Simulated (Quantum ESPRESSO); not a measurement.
## Bands by layer and vacuum level of the (110) face of zinc-blende AlP (18-atom slab)

Aim: the bands that angle-resolved photoemission would see on the (110) face of zinc-blende AlP (18-atom slab), and the vacuum level.

Calculated with Quantum ESPRESSO 7.5; DFT, PBEsol, plane waves, ultrasoft GBRV pseudopotentials, scalar-relativistic.

### 1. The structure

The cell holds 18 atoms: 9 P and 9 Al. Its edges and angles: a = 3.863 Å, b = 5.463 Å, c = 29.752 Å, α = 90.0°, β = 90.0°, γ = 90.0°. It derives from AlP. How the cell was made: stoichiometric; both faces alike; atomic planes: 9. Regions: L1, 2 atoms (1 Al and 1 P); L2, 2 atoms (1 P and 1 Al); L3, 2 atoms (1 P and 1 Al); mid, 2 atoms (1 Al and 1 P); rest, 10 atoms (5 Al and 5 P). Vacuum lies along c.

### 2. Relaxation

Levels and vacuum steps follow bond lengths, so the atoms are relaxed first. 6 atoms are held to stand for the bulk.

The input, relax.in:

```
&control
  calculation = 'relax'
  prefix = 'pes'
  outdir = './tmp'
  pseudo_dir = './pp'
  tprnfor = .true.
  nstep = 45
  forc_conv_thr = 0.00117
/
&system
  ibrav = 0
  nat = 18
  ntyp = 2
  ecutwfc = 40.0
  ecutrho = 200.0
  occupations = 'smearing'
  nbnd = 50
  smearing = 'fd'
  degauss = 0.00147
/
&electrons
  conv_thr = 1.1e-07
  mixing_beta = 0.3
  electron_maxstep = 120
  mixing_mode = 'local-TF'
/
&ions
/
ATOMIC_SPECIES
P 30.9738 p_pbesol_v1.5.uspp.F.UPF
Al 26.9815 al_pbesol_v1.uspp.F.UPF
CELL_PARAMETERS angstrom
 3.862924346 0.000000000 0.000000000
 0.000000000 5.463000000 0.000000000
 0.000000000 0.000000000 29.751697383
ATOMIC_POSITIONS crystal
P 0.500000000 0.250000000 0.764719306
Al 0.000000000 0.000000000 0.751274695
Al 0.500000000 0.500000000 0.694758183
P 1.000000000 0.750000000 0.694758183
Al 0.000000000 0.000000000 0.629838789
P 0.500000000 0.250000000 0.629838789
Al 0.500000000 0.500000000 0.564919394 0 0 0
P 1.000000000 0.750000000 0.564919394 0 0 0
Al 0.000000000 0.000000000 0.500000000 0 0 0
P 0.500000000 0.250000000 0.500000000 0 0 0
Al 0.500000000 0.500000000 0.435080606 0 0 0
P 1.000000000 0.750000000 0.435080606 0 0 0
Al 0.000000000 0.000000000 0.370161211
P 0.500000000 0.250000000 0.370161211
Al 0.500000000 0.500000000 0.305241817
P 1.000000000 0.750000000 0.305241817
Al 0.000000000 0.000000000 0.248725305
P 0.500000000 0.250000000 0.235280694
K_POINTS automatic
6 4 1 0 0 0
```

The run is started by

```bash
$ OMP_NUM_THREADS=1 mpirun -n 4 pw.x -nk 2 -in relax.in > relax.out
```

The program printed:

```text
Program PWSCF v.7.5 starts

     This program is part of the open-source Quantum ESPRESSO suite
     for quantum simulation of materials; please cite
         "P. Giannozzi et al., J. Phys.:Condens. Matter 21 395502 (2009);
         "P. Giannozzi et al., J. Phys.:Condens. Matter 29 465901 (2017);
         "P. Giannozzi et al., J. Chem. Phys. 152 154105 (2020);
          URL
     in publications or presentations arising from this work. More details at

     Parallel version (MPI & OpenMP), running on       4 processor cores
     Number of MPI processes:                 4
     Threads/MPI process:                     1

     MPI processes distributed on     1 nodes
     581760 MiB available memory on the printing compute node when the environment starts

     Current dimensions of program PWSCF are:
     Max number of different atomic species (ntypx) = 10
     Max number of k-points (npk) =  40000
     Max angular momentum in pseudopotentials (lmaxx) =  4
     Message from routine setup:
     using ibrav=0 with symmetry is DISCOURAGED, use correct ibrav instead

     K-points division:     npool     =       2
     R & G space division:  proc/nbgrp/npool/nimage =       2
     Subspace diagonalization in iterative solution of the eigenvalue problem:
     a serial algorithm will be used

     Parallelization info
     --------------------
     sticks:   dense  smooth     PW     G-vecs:    dense   smooth      PW
     Min         605     476    138               101297    72398   11484
     Max         606     477    139               101302    72413   11499
     Sum        1211     953    277               202599   144811   22983

     Using Slab Decomposition

     bravais-lattice index     =            0
     lattice parameter (alat)  =       7.2999  a.u.
     unit-cell volume          =    4236.9735 (a.u.)^3
     number of atoms/cell      =           18
     number of atomic types    =            2
     number of electrons       =        72.00
     number of Kohn-Sham states=           50
     kinetic-energy cutoff     =      40.0000  Ry
     charge density cutoff     =     200.0000  Ry
     scf convergence threshold =      1.1E-07
     mixing beta               =       0.3000
     number of iterations used =            8  local-TF  mixing
     energy convergence thresh.=      1.0E-04
     force convergence thresh. =      1.2E-03
     Exchange-correlation= SLA  PW   PSX  PSC
                           (   1   4  10   8   0   0   0)
     nstep                     =           45

     celldm(1)=   7.299869  celldm(2)=   0.000000  celldm(3)=   0.000000
     celldm(4)=   0.000000  celldm(5)=   0.000000  celldm(6)=   0.000000

     crystal axes: (cart. coord. in units of alat)
               a(1) = (   1.000000   0.000000   0.000000 )
[...]
Self-consistent Calculation

[...]
Threshold (ethr) on eigenvalues was too large:
     Diagonalizing with lowered threshold

[...]
total energy              =    -199.85108067 Ry
[...]
iteration # 12     ecut=    40.00 Ry     beta= 0.30
     Davidson diagonalization with overlap
     ethr =  3.00E-12,  avg # of iterations =  1.1

[...]
total cpu time spent up to now is     1037.4 secs

     total energy              =    -199.85108067 Ry
     estimated scf accuracy    <          1.2E-09 Ry

     iteration # 13     ecut=    40.00 Ry     beta= 0.30
     Davidson diagonalization with overlap
     ethr =  1.68E-12,  avg # of iterations =  3.6

     negative rho (up, down):  4.387E-04 0.000E+00

     total cpu time spent up to now is     1043.6 secs

     End of self-consistent calculation

[...]
k = 0.1667-0.3536 0.0000 ( 18100 PWs)   bands (ev):

[...]
k = 0.3333 0.0000 0.0000 ( 18127 PWs)   bands (ev):

[...]
k = 0.3333 0.1768 0.0000 ( 18071 PWs)   bands (ev):

[...]
k = 0.3333-0.3536 0.0000 ( 18048 PWs)   bands (ev):

[...]
k =-0.5000 0.0000 0.0000 ( 18102 PWs)   bands (ev):

[...]
k =-0.5000 0.1768 0.0000 ( 18090 PWs)   bands (ev):

[...]
4.9418   5.1463

          k =-0.5000-0.3536 0.0000 ( 18076 PWs)   bands (ev):

[...]
-0.3660  -0.3250   0.1255   0.2396   2.6724   2.8772   3.5212   3.8379
     4.1824   4.2142   4.5399   4.5492   4.5742   4.8287   4.8522   5.0312
     5.1336   5.1972

     the Fermi energy is     0.9702 ev

!    total energy              =    -199.85108068 Ry
     estimated scf accuracy    <          2.4E-10 Ry
     smearing contrib. (-TS)   =      -0.00000000 Ry
     internal energy E=F+TS    =    -199.85108068 Ry

     The total energy is F=E-TS. E is the sum of the following terms:
     one-electron contribution =   -1370.36465987 Ry
     hartree contribution      =     705.93577743 Ry
     xc contribution           =     -90.95699500 Ry
     ewald contribution        =     555.53479676 Ry

     convergence has been achieved in  13 iterations

     negative rho (up, down):  4.387E-04 0.000E+00

     Forces acting on atoms (cartesian axes, Ry/au):

[...]
atom   17 type  2   force =     0.00000000   -0.00126921    0.00156969
     atom   18 type  1   force =    -0.00000000    0.00279079    0.00005625

     Total force =     0.008305     Total SCF correction =     0.000017
     Energy error            =      1.2E-04 Ry
     Gradient error          =      2.8E-03 Ry/Bohr

     number of scf cycles    =  13
     number of bfgs steps    =  12

     energy             old  =    -199.8509619376 Ry
     energy             new  =    -199.8510806775 Ry

     CASE: energy            _new < energy            _old

     new trust radius        =       0.0194785510 bohr
     new conv_thr            =       0.0000000013 Ry

ATOMIC_POSITIONS (crystal)
[...]
Al               0.0000000000        0.0581796400        0.7448710742
Al               0.5000000000        0.4811460967        0.6985079958
P                1.0000000000        0.73214
```

Run time: 26 min. Hardware: 4 MPI ranks of Arm Neoverse V2, shared host.

The run was cut off at its time limit.

(Continued in part 2 of 5.)

[Logs are printed without paths, hosts, clocks, repeated set-up lines and the standing remarks that a program may print on its own settings, such as how far it seeks lower states.]

[Hosts, paths, dates, database ids (printed as entryN), source tags and the programs' standing remarks are cut or masked in the printed files.]

[Maps of the electrostatic potential energy from the unnamed code leave out the sawtooth potential of an applied field or a dipole correction, so their vacuum need not be flat; work functions include it.]
